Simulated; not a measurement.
Records of electronic-structure calculations.

**Al7GaN8 (Ga on 12 % of the Al sites, one arrangement): spectral function in the small cell's zone**

It takes space group F-43m (No. 216, cubic). Conventional cell: a = 8.790 Å, b = 8.790 Å, c = 8.790 Å, α = 90.00°, β = 90.00°, γ = 90.00°. Nearest to Al lie 4 N at 1.90 Å. Nearest to Al lie 4 N at 1.89 to 1.90 Å. Nearest to Ga lie 4 N at 1.94 Å. N has 4 Al at 1.90 Å nearest. Nearest to N lie 3 Al at 1.89 Å and 1 Ga at 1.94 Å. It derives from AlN. Farther neighbours and most contacts between anions are not listed.

| Item | Value |
| --- | --- |
| method | DFT, LDA, plane-wave PAW, scalar-relativistic; PAW set soft_1 |
| program | unnamed code |
| settings of one run | cutoff 420 eV, 6×6×6 k-mesh, Fermi-Dirac occupations, smearing width 0.02 eV, photon energies (21.2, 150, 1486.7, 8047.8) eV, gaussian fwhm 0.3 eV, lorentzian fwhm at zero 0.1 eV, lorentzian slope 0.08 eV per eV, sample temperature 77 K, light linear, analyser angle 30 deg from the beam (unpolarised) or the polarisation (linear), emission gaussian fwhm 0.5 eV, DOS method Gaussian, spectral half width 0.2 eV, supercell matrix ([2, 0, 0], [0, 2, 0], [0, 0, 2]), primitive lattice ([0.0, 2.1975, 2.1975], [2.1975, 0.0, 2.1975], [2.1975, 2.1975, 0.0]) Å, paw, PAW set soft 1 |
| cost | 2 runs, 21 s in all on 4 threads of Arm Neoverse V2, shared host (the runs of this entry) |
| notes | The structure was built from a prototype and need not be the compound’s stable phase. Semilocal Kohn–Sham gaps are too small. |
| least gap of the main run, on its meshes and path | 3.25 eV |
| valence top among the solved points | 0.00 eV, weight 0.91 at (0.00, 0.00, 0.00) of the small cell's zone |
| conduction bottom among the solved points | 3.25 eV, weight 0.33 at (0.50, 0.00, 0.50) of the small cell's zone |
| weight of the stored levels near the edges (6 eV each way at most) held by levels of under half a state | 16 %, in 4.4 levels a point |
| strongest listed peak within 13 eV of the zero, at 1486.7 eV | 12.7 eV binding, mostly Ga 3d |
| strongest listed peak within 13 eV of the zero, at 21.2 eV | 0.8 eV binding, mostly N 2p |

In Al7GaN8 (Ga on 12 % of the Al sites, one arrangement), 72 % of the unfolded weight of the stored levels near the edges (6 eV each way at most) lies in levels of weight 0.8 or more, which follow one band of the small cell, and 16 % in levels under 0.5; close or degenerate levels can share a band's weight without a visible splitting, and the cell has a gap of 3.25 eV. At 21.2 eV the valence spectrum has its highest listed peaks within 10.7 eV at 0.8 eV (N 2p) and 4.6 eV (N 2p).

[Hosts, paths, dates, database ids (printed as entryN), source tags and the programs' standing remarks are cut or masked in the printed files.]

[Maps of the electrostatic potential energy from the program leave out the sawtooth potential of an applied field or a dipole correction, so their vacuum need not be flat; work functions include it.]
